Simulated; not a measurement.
# The stack of 1T-ZrS2 under 1T-HfS2, upper layer turned by 180° under a gate

Wanted: Fermi level and gate voltage of the stack of 1T-ZrS2 under 1T-HfS2, upper layer turned by 180° as it is charged.

Calculated with an electronic-structure code; plane-wave DFT, PBEsol-D3(BJ), built-in PAW.

Report form: the programs' logs are mostly left out.

## Step 1: The structure

The cell holds 6 atoms: 4 S, 1 Zr and 1 Hf. Its edges and angles: a = 3.660 Å, b = 3.660 Å, c = 49.763 Å, α = 90.0°, β = 90.0°, γ = 120.0°. Regions: layer 1: 1T-ZrS2, 3 atoms (2 S and 1 Zr); layer 2: 1T-HfS2, 3 atoms (2 S and 1 Hf). Vacuum lies along c.

Coordinates:

```cif
data_structure
_symmetry_space_group_name_H-M 'P 1'
_symmetry_Int_Tables_number 1
_cell_length_a 3.6600
_cell_length_b 3.6600
_cell_length_c 49.7630
_cell_angle_alpha 90.000
_cell_angle_beta 90.000
_cell_angle_gamma 120.000
_cell_volume 577.30
loop_
_atom_site_label
_atom_site_type_symbol
_atom_site_fract_x
_atom_site_fract_y
_atom_site_fract_z
_atom_site_occupancy
S1 S 0.66667 0.33333 0.40592 1
Zr2 Zr 0.00000 0.00000 0.43758 1
S3 S 0.33333 0.66667 0.46924 1
S4 S 0.66667 0.33333 0.52953 1
Hf5 Hf 0.33333 0.66667 0.56180 1
S6 S 0.00000 0.00000 0.59408 1
```

## Step 2: Relaxation

The starting cell is a guess, so the in-plane lattice and the atoms are relaxed first, with the slab cut off from its images along the normal.

input.yaml reads:

```yaml
crystal:
  lattice:
    - [3.66, 0.0, 0.0]
    - [-1.83, 3.1696529779, 0.0]
    - [0.0, 0.0, 49.7629633198]
  atoms:
    - { symbol: S, position: [0.6666666667, 0.3333333333, 0.4059243793] }
    - { symbol: Zr, position: [0.0, 0.0, 0.4375825034] }
    - { symbol: S, position: [0.3333333333, 0.6666666667, 0.4692406274] }
    - { symbol: S, position: [0.6666666667, 0.3333333333, 0.5295264263] }
    - { symbol: Hf, position: [0.3333333333, 0.6666666667, 0.5618010235] }
    - { symbol: S, position: [0.0, 0.0, 0.5940756207] }
  periodic: [true, true, false]
kpoints:
  mp_grid: { grid: [12, 12, 1] }
hamiltonian:
  xc: pbesol
  dispersion: d3bj
scf:
  occupations: { method: fermi_dirac, width: 0.05 }
  convergence: { dr2_threshold: 1.0e-09 }
relax:
  f_tol: 0.004
  max_steps: 90
  cell: {}
output:
  write_potential: true
  write_density: true
  volumetric_format: npy
```

On the command line:

```sh
> dft run input.yaml --threads 4 --pin off --max-ram 12288MiB --backend cpu --events-out ev --progress --plain --runs-dir out
```

Elapsed: 1.7 min, on 4 threads of Intel Xeon 6975P-C (Granite Rapids), shared host; peak memory 1.2 GiB; 6.4 min of CPU time.

Step by step:

| step | energy less that of the first step (eV) | largest force component (eV/Å) | volume (Å³) |
| --- | --- | --- | --- |
| 1 | 0.0000 | 2.0335 | 577.30 |
| 2 | -0.6472 | 0.2313 | 566.05 |
| 3 | -0.7250 | 0.0634 | 552.97 |
| 4 | -0.7176 | 0.1987 | 550.94 |
| 5 | -0.7352 | 0.0354 | 551.95 |
| 6 | -0.7364 | 0.0208 | 552.02 |
| 7 | -0.7365 | 0.0007 | 551.93 |
| 8* | -0.7358 | 0.0005 | 551.93 |

Relaxation steps marked * repeat the geometry before them on a plane-wave basis chosen anew for their cell, so energy and pressure can jump there. Relaxation step 4 was tried and not accepted.

The run keeps the 6 symmetry operations that it works with, so distortions that break them were not tested.

| cell as run | before | after | change |
| --- | --- | --- | --- |
| a (Å) | 3.660 | 3.579 | -2.2 % |
| b (Å) | 3.660 | 3.579 | -2.2 % |

The atoms that moved most (Å, along periodic axes as changes of fractional coordinates times the final cell, across vacuum about the mean position):

| atom | dx | dy | dz | length |
| --- | --- | --- | --- | --- |
| S6 | 0.000 | 0.000 | -0.424 | 0.424 |
| S1 | 0.000 | 0.000 | 0.374 | 0.374 |
| Zr2 | 0.000 | 0.000 | 0.268 | 0.268 |
| Hf5 | 0.000 | 0.000 | -0.268 | 0.268 |
| S3 | 0.000 | 0.000 | 0.159 | 0.159 |
| S4 | 0.000 | 0.000 | -0.109 | 0.109 |

The relaxed structure:

```xyz
6
Lattice="3.5787 0.0000 0.0000 -1.7893 3.0992 0.0000 0.0000 0.0000 49.7630" Properties=species:S:1:pos:R:3
S     1.7893    1.0331   20.5736
Zr    0.0000    0.0000   22.0433
S     0.0000    2.0662   23.5101
S     1.7893    1.0331   26.2422
Hf    0.0000    2.0662   27.6890
S     0.0000    0.0000   29.1386
```

The lattice constant a goes from 3.660 to 3.579 Å.

## Step 3: Gated layer, added electrons 0, start network

The slab is cut off from its images along the normal. A charged sheet stands for each gate, the layer takes the opposite charge, and a barrier ahead of the sheet keeps electrons from leaking to it. The uncharged case sets the zero; a dense mesh is needed because few carriers fill a small part of the zone.

The cell differs from the one that the last finished run ended in (c 49.763 → 47.965 Å).

input.yaml reads:

```yaml
crystal:
  lattice:
    - [3.5786961749, 0.0, 0.0]
    - [-1.7893480874, 3.0992417999, 0.0]
    - [0.0, 0.0, 47.9649228302]
  atoms:
    - { symbol: S, position: [0.6666666667, 0.3333333333, 0.410716808] }
    - { symbol: Zr, position: [0.0, 0.0, 0.4413563824] }
    - { symbol: S, position: [0.3333333333, 0.6666666667, 0.4719384641] }
    - { symbol: S, position: [0.6666666667, 0.3333333333, 0.5288993038] }
    - { symbol: Hf, position: [0.3333333333, 0.6666666667, 0.5590627221] }
    - { symbol: S, position: [0.0, 0.0, 0.589283192] }
  periodic: [true, true, false]
  symmetry: { detect: true }
kpoints:
  mp_grid: { grid: [36, 36, 1] }
  band_path:
    path: [[0, 0, 0], [0.5, 0, 0], [0.33333333, 0.33333333, 0], [0, 0, 0]]
    npoints: 16
hamiltonian:
  xc: pbesol
  dispersion: d3bj
scf:
  occupations: { method: fermi_dirac, width: 0.05 }
  convergence: { dr2_threshold: 1.0e-10 }
output:
  forces: true
  eigenvalues: true
  dos: { projected: true, e_range: [-3, 3], de: 0.01 }
  write_potential: true
  write_density: true
  volumetric_format: npy
  elf: true
external_charges:
  - { charge: 0, barrier: 10, axis: 3, height: 30.765, sigma: 0.25 }
```

Elapsed: 1.8 min, on 4 threads; peak memory 2.2 GiB.

This step gave:

| Quantity | Value |
| --- | --- |
| gap along the path | 0.8453 eV |
| smallest direct gap along the path | 1.595 eV |
| gap, the smaller of path and mesh | 0.8453 eV |
| potential beyond the upper barrier and gate, less the barrier, from the Fermi level | 5.629 eV |

Running mean over a fixed 2.5 Å (it still follows the layers) of the planar mean; beyond a gate it holds the 10 eV model barrier. Electron's electrostatic potential energy less the Fermi level against z:

| z (Å) | electron's electrostatic potential energy less the Fermi level (eV) |
| --- | --- |
| 4 | 5.89 |
| 5 | 5.89 |
| 6 | 5.89 |
| 7 | 5.89 |
| 8 | 5.89 |
| 9 | 5.89 |
| 10 | 5.89 |
| 11 | 5.89 |
| 12 | 5.89 |
| 13 | 5.89 |
| 14 | 5.89 |
| 15 | 5.89 |
| 16 | 5.89 |
| 17 | 5.84 |
| 18 | 4.66 |
| 19 | 0.243 |
| 20 | -6.03 |
| 21 | -9.03 |
| 22 | -8.08 |
| 23 | -1.66 |
| 24 | 0.743 |
| 25 | -1.76 |
| 26 | -7.17 |
| 27 | -8.09 |
| 28 | -5.35 |
| 29 | 0.213 |
| 30 | 6.53 |
| 31 | 11.5 |
| 32 | 15.2 |
| 33 | 15.6 |
| 34 | 15.6 |
| 35 | 15.6 |
| 36 | 15.6 |
| 37 | 15.6 |
| 38 | 15.6 |
| 39 | 15.6 |
| 40 | 15.6 |
| 41 | 15.6 |
| 42 | 15.6 |
| 43 | 15.6 |
| 44 | 15.6 |

The density of states has structure finer than the step of the table below, so its rows give means over 0.1 eV, whole bins alone (the curve runs from -3 to 2.44 eV). Peaks (eV: height): -2.86: 16.3, -2.68: 10.5, -2.53: 7.98, -2.38: 6.91, -1.92: 9.02, -1.57: 10.7, -0.65: 7.76.

Density of states against energy, zero at the Fermi level of the run, which the smearing sets inside the gap; means over each step:

| energy (eV) | density of states (states/eV a cell) |
| --- | --- |
| -2.9 | 10.3 |
| -2.8 | 7.90 |
| -2.7 | 9.23 |
| -2.6 | 7.15 |
| -2.5 | 4.61 |
| -2.4 | 5.61 |
| -2.3 | 3.59 |
| -2.2 | 2.44 |
| -2.1 | 3.30 |
| -2.0 | 4.08 |
| -1.9 | 6.78 |
| -1.8 | 6.14 |
| -1.7 | 6.82 |
| -1.6 | 7.78 |
| -1.5 | 5.65 |
| -1.4 | 5.73 |
| -1.3 | 4.79 |
| -1.2 | 4.14 |
| -1.1 | 4.53 |
| -1.0 | 2.08 |
| -0.9 | 1.85 |
| -0.8 | 1.87 |
| -0.7 | 2.78 |
| -0.6 | 1.77 |
| -0.5 | 0.320 |
| -0.4 | 0.127 |
| -0.3 | 0 |
| -0.2 | 0 |
| -0.1 | 0 |
| 0.0 | 0 |
| 0.1 | 0 |
| 0.2 | 0 |
| 0.3 | 0 |
| 0.4 | 0.0252 |
| 0.5 | 0.885 |
| 0.6 | 1.76 |
| 0.7 | 2.10 |
| 0.8 | 2.22 |
| 0.9 | 2.38 |
| 1.0 | 2.53 |
| 1.1 | 2.73 |
| 1.2 | 3.32 |
| 1.3 | 3.98 |
| 1.4 | 3.64 |
| 1.5 | 4.72 |
| 1.6 | 3.56 |
| 1.7 | 3.28 |
| 1.8 | 2.86 |
| 1.9 | 2.64 |
| 2.0 | 2.68 |
| 2.1 | 2.91 |
| 2.2 | 3.05 |
| 2.3 | 2.83 |

Projected DOS per atom over height of the atomic layer and energy from the Fermi level. Layers: S Zr S S Hf S from below.

Values in states/eV, 22 rows by 6 columns, each cell a mean:
```
0.24 1.17 0.23 0.15 0.88 0.16
0.18 1.00 0.18 0.14 1.06 0.15
0.15 1.02 0.15 0.14 1.14 0.14
0.20 1.37 0.19 0.18 1.64 0.19
0.23 1.79 0.22 0.16 1.07 0.17
0.19 1.10 0.18 0.14 0.86 0.15
0.16 0.86 0.15 0.13 0.76 0.13
0.12 0.69 0.12 0.07 0.40 0.07
0.01 0.03 0.01 0.00 0.00 0.00
0.00 0.00 0.00 0.00 0.00 0.00
0.00 0.00 0.00 0.00 0.00 0.00
0.05 0.00 0.05 0.02 0.00 0.02
0.51 0.06 0.47 0.41 0.04 0.42
0.55 0.09 0.54 0.35 0.07 0.31
0.90 0.18 0.92 0.94 0.13 0.89
1.44 0.33 1.42 1.01 0.22 0.90
1.66 0.38 1.65 1.50 0.33 1.42
0.91 0.34 1.02 1.56 0.31 1.75
0.68 0.25 0.55 0.56 0.23 0.65
0.94 0.54 0.90 1.04 0.38 0.60
1.97 1.08 1.27 1.21 0.76 1.46
1.90 1.75 1.83 0.83 0.86 1.53
```
Columns: height of the atomic layer (Å) from 19.7 to 28.3 (not evenly spaced); rows upwards: energy from the Fermi level (eV) from -2.98 to 2.42.

The electronic bands at the labelled points (eV, zero at the Fermi level of the run, which the smearing sets inside the gap):

| point | band 28 | band 29 | band 30 | band 31 | band 32 | band 33 | band 34 | band 35 |
| --- | --- | --- | --- | --- | --- | --- | --- | --- |
| Γ | -0.54 | -0.54 | -0.39 | -0.39 | 1.20 | 1.20 | 1.47 | 1.47 |
| halfway | -1.49 | -1.29 | -1.21 | -0.91 | 0.90 | 1.03 | 2.47 | 2.78 |
| M | -1.92 | -1.63 | -1.57 | -1.33 | 0.45 | 0.57 | 3.17 | 3.57 |
| halfway | -2.53 | -2.34 | -1.89 | -1.71 | 1.28 | 1.47 | 3.02 | 3.16 |
| K | -2.50 | -2.35 | -2.17 | -2.00 | 2.07 | 2.25 | 2.70 | 2.77 |
| halfway | -2.19 | -2.11 | -1.15 | -1.02 | 1.57 | 1.75 | 1.89 | 2.14 |
| Γ | -0.54 | -0.54 | -0.39 | -0.39 | 1.20 | 1.20 | 1.47 | 1.47 |

Force by atom:

| atom | x (eV/Å) | y (eV/Å) | z (eV/Å) | size |
| --- | --- | --- | --- | --- |
| S1 | 0.0000 | 0.0000 | -0.0009 | 0.0009 |
| Zr2 | 0.0000 | 0.0000 | 0.0003 | 0.0003 |
| S3 | 0.0000 | 0.0000 | -0.0001 | 0.0001 |
| S4 | 0.0000 | 0.0000 | -0.0015 | 0.0015 |
| Hf5 | 0.0000 | 0.0000 | -0.0062 | 0.0062 |
| S6 | 0.0000 | 0.0000 | -0.0810 | 0.0810 |

Electrostatic potential energy in the ca plane at fractional y = 0.000, with atoms of Zr and S within 0.2 Å of it. With pseudopotentials it is smooth inside the atoms' cores, unlike the true potential.

Ten even steps from '0' (-46 eV) to '9' (0 eV), each cell a mean:
```
99999999999999999999861000268999999999998611
99999999999999999999875102578999999999888853
99999999999999999999887667788999999988877888
99999999999999999998888888888899999887766789
99999999999999999998888888888899998877766789
99999999999999999999888878888999999888777788
99999999999999999999886435789999999998888876
99999999999999999999873000378999999999988730
99999999999999999999860000168999999999998612
```
Columns run along c (16.0 Å, from fractional 0.26 to 0.59 of the cell; values clipped at the 3rd and 97th percentile), rows up along a (3.6 Å). Atoms in or near the plane, at fractional coordinates: Zr at (0.44, 0.00), S at (0.59, 0.00).

Valence density in the ca plane at fractional y = 0.000, with atoms of Zr and S within 0.2 Å of it. It is the smooth field of the valence electrons, not physical close to the nuclei.

Values in e/Å³, 5 rows by 16 columns, each cell a mean:
```
0.0 0.1 1.2 2.8 0.3 0.0 0.0 0.1 0.1 0.6 0.9 0.3 0.0 0.0 0.0 0.0
0.0 0.2 0.3 0.4 0.3 0.1 0.1 0.3 0.3 0.3 0.3 0.1 0.0 0.0 0.0 0.0
0.0 0.3 0.3 0.2 0.4 0.2 0.1 0.5 0.5 0.3 0.1 0.0 0.0 0.0 0.0 0.0
0.0 0.2 0.4 0.8 0.3 0.1 0.1 0.2 0.2 0.4 0.5 0.1 0.0 0.0 0.0 0.0
0.0 0.1 1.6 3.3 0.4 0.0 0.0 0.1 0.1 0.7 0.8 0.4 0.0 0.0 0.0 0.0
```
Columns run along c (16.0 Å, from fractional 0.38 to 0.71 of the cell), rows up along a (3.6 Å). Atoms in or near the plane, at fractional coordinates: Zr at (0.44, 0.00), S at (0.59, 0.00).

ELF in the ca plane at fractional y = 0.000, with atoms of Zr and S within 0.2 Å of it. It is the smooth field of the valence electrons, not physical close to the nuclei.

Values, 5 rows by 16 columns, each cell a mean:
```
0.00 0.00 0.00 0.00 0.00 0.01 0.09 0.17 0.62 0.53 0.16 0.04 0.08 0.15 0.35 0.67
0.00 0.00 0.00 0.00 0.00 0.07 0.45 0.63 0.27 0.33 0.65 0.17 0.48 0.52 0.14 0.51
0.00 0.00 0.00 0.00 0.00 0.13 0.62 0.78 0.37 0.50 0.77 0.23 0.65 0.63 0.15 0.15
0.00 0.00 0.00 0.00 0.00 0.04 0.34 0.50 0.34 0.33 0.52 0.12 0.36 0.42 0.17 0.66
0.00 0.00 0.00 0.00 0.00 0.00 0.05 0.12 0.59 0.56 0.09 0.02 0.04 0.09 0.40 0.57
```
Columns run along c (16.0 Å, from fractional 0.26 to 0.59 of the cell), rows up along a (3.6 Å). Atoms in or near the plane, at fractional coordinates: Zr at (0.44, 0.00), S at (0.59, 0.00).

The gap, the smaller of path and mesh, is 0.845 eV.

## Step 4: Gated layer, added electrons 3×10¹³ per cm², start atoms

input.yaml, the sections that differ from step 3:

```yaml
total_charge: -0.033274
kpoints:
  mp_grid: { grid: [36, 36, 1] }
output:
  forces: true
  eigenvalues: true
  write_potential: true
  write_density: true
  volumetric_format: npy
external_charges:
  - { charge: 0, barrier: 10, axis: 3, height: 30.765, sigma: 0.25 }
  - { charge: 0.033274, axis: 3, height: 32.265, sigma: 0.33 }
# crystal, hamiltonian, scf: as in step 3
```

Wall time 1.7 min (4 threads); peak memory 2.1 GiB.

Numbers from this step:

* energy at zero smearing: -23277.3321 eV
* potential beyond the upper barrier and gate, less the barrier, from the Fermi level: 3.407 eV

Force by atom:

| atom | x (eV/Å) | y (eV/Å) | z (eV/Å) | size |
| --- | --- | --- | --- | --- |
| S1 | 0.000 | 0.000 | 0.003 | 0.003 |
| Zr2 | 0.000 | 0.000 | -0.026 | 0.026 |
| S3 | 0.000 | 0.000 | 0.025 | 0.025 |
| S4 | 0.000 | 0.000 | 0.038 | 0.038 |
| Hf5 | 0.000 | 0.000 | -0.145 | 0.145 |
| S6 | 0.000 | 0.000 | 0.011 | 0.011 |

Against the uncharged case this takes +2.22 V.

## Step 5: Gated layer, added electrons -3×10¹³ per cm², start atoms

Changes to input.yaml since step 4:

```diff
@@ -14,3 +14,3 @@
   symmetry: { detect: true }
-total_charge: -0.033274
+total_charge: 0.033274
 kpoints:
@@ -31,2 +31,2 @@
   - { charge: 0, barrier: 10, axis: 3, height: 30.765, sigma: 0.25 }
-  - { charge: 0.033274, axis: 3, height: 32.265, sigma: 0.33 }
+  - { charge: -0.033274, axis: 3, height: 32.265, sigma: 0.33 }
```

Run time: 80 s. Hardware: 4 threads; peak memory 2.2 GiB; 5.2 min of CPU time.

Against the uncharged case this takes -2.25 V.

## Step 6: Gated layer, added electrons 8×10¹³ per cm², start atoms

Changes to input.yaml since step 5:

```diff
@@ -14,3 +14,3 @@
   symmetry: { detect: true }
-total_charge: 0.033274
+total_charge: -0.08873
 kpoints:
@@ -31,2 +31,2 @@
   - { charge: 0, barrier: 10, axis: 3, height: 30.765, sigma: 0.25 }
-  - { charge: -0.033274, axis: 3, height: 32.265, sigma: 0.33 }
+  - { charge: 0.08873, axis: 3, height: 32.265, sigma: 0.33 }
```

The job ended after 1.9 min (4 threads; peak memory 2.2 GiB; 7.4 min of CPU time).

Against the uncharged case this takes +5.08 V.

## Step 7: Gated layer, added electrons -8×10¹³ per cm², start atoms

Changes to input.yaml since step 6:

```diff
@@ -14,3 +14,3 @@
   symmetry: { detect: true }
-total_charge: -0.08873
+total_charge: 0.08873
 kpoints:
@@ -31,2 +31,2 @@
   - { charge: 0, barrier: 10, axis: 3, height: 30.765, sigma: 0.25 }
-  - { charge: 0.08873, axis: 3, height: 32.265, sigma: 0.33 }
+  - { charge: -0.08873, axis: 3, height: 32.265, sigma: 0.33 }
```

Wall time 1.7 min (4 threads); peak memory 2.2 GiB; 6.6 min of CPU time.

Against the uncharged case this takes -5.23 V.

## Step 8: Gated layer, added electrons 15×10¹³ per cm²

input.yaml, the sections that differ from step 7:

```yaml
total_charge: -0.166369
kpoints:
  mp_grid: { grid: [36, 36, 1] }
  band_path:
    path: [[0, 0, 0], [0.5, 0, 0], [0.33333333, 0.33333333, 0], [0, 0, 0]]
    npoints: 16
output:
  forces: true
  eigenvalues: true
  dos: { projected: true, e_range: [-3, 3], de: 0.01 }
  write_potential: true
  write_density: true
  volumetric_format: npy
  elf: true
external_charges:
  - { charge: 0, barrier: 10, axis: 3, height: 30.765, sigma: 0.25 }
  - { charge: 0.166369, axis: 3, height: 32.265, sigma: 0.33 }
# crystal, hamiltonian, scf: as in step 7
```

The job ended after 2.1 min (4 threads; peak memory 2.2 GiB).

Against the uncharged case this takes +8.95 V.

## Step 9: Gated layer, added electrons -15×10¹³ per cm²

Changes to input.yaml since step 8:

```diff
@@ -14,3 +14,3 @@
   symmetry: { detect: true }
-total_charge: -0.166369
+total_charge: 0.166369
 kpoints:
@@ -36,2 +36,2 @@
   - { charge: 0, barrier: 10, axis: 3, height: 30.765, sigma: 0.25 }
-  - { charge: 0.166369, axis: 3, height: 32.265, sigma: 0.33 }
+  - { charge: -0.166369, axis: 3, height: 32.265, sigma: 0.33 }
```

Elapsed: 1.9 min, on 4 threads; peak memory 2.2 GiB.

Against the uncharged case this takes -9.36 V.

## Step 10: The series together

This step: plane-wave DFT, PBEsol-D3(BJ), built-in PAW; charging by gates.

The potential behind each gate is read from every run and counted from the uncharged case.

Voltage on the gate against the layer's Fermi level, from the uncharged case. Table of gate voltage by added electrons:

| added electrons (10¹³ per cm²) | gate voltage (V) |
| --- | --- |
| -15.0 | -9.36 |
| -8.0 | -5.23 |
| -3.0 | -2.25 |
| 0.0 | 0 |
| 3.0 | 2.22 |
| 8.0 | 5.08 |
| 15.0 | 8.95 |

Charge step over voltage step between neighbouring densities. The total capacitance by added electrons:

| added electrons (10¹³ per cm²) | total capacitance (µF/cm²) |
| --- | --- |
| -11.50 | 2.71 |
| -5.50 | 2.69 |
| -1.50 | 2.14 |
| 1.50 | 2.16 |
| 5.50 | 2.80 |
| 11.50 | 2.90 |

Work function of the face away from the gate. Work function of the far face against added electrons:

| added electrons (1e13 /cm²) | work function of the far face (eV) |
| --- | --- |
| -15.0 | 6.17 |
| -8.0 | 6.25 |
| -3.0 | 6.27 |
| 0.0 | 5.89 |
| 3.0 | 5.52 |
| 8.0 | 5.50 |
| 15.0 | 5.50 |

By hand: 10¹³ electrons per cm² are 0.001 e/Å², which by Gauss's law end a field of 0.181 V/Å. At 15×10¹³ holes per cm² the field towards a gate is 2.714 V/Å, which over the 4 Å from the outer atoms would drop 10.86 V; the run needs 9.36 V.

(Part 1 of 2 ends here.)

[Logs are printed without paths, hosts, clocks, repeated set-up lines and the standing remarks that a program may print on its own settings, such as how far it seeks lower states.]

[Hosts, paths, dates, database ids (printed as entryN), source tags and the programs' standing remarks are cut or masked in the printed files.]

[Maps of the electrostatic potential energy from the program leave out the sawtooth potential of an applied field or a dipole correction, so their vacuum need not be flat; planar profiles and work functions include it.]
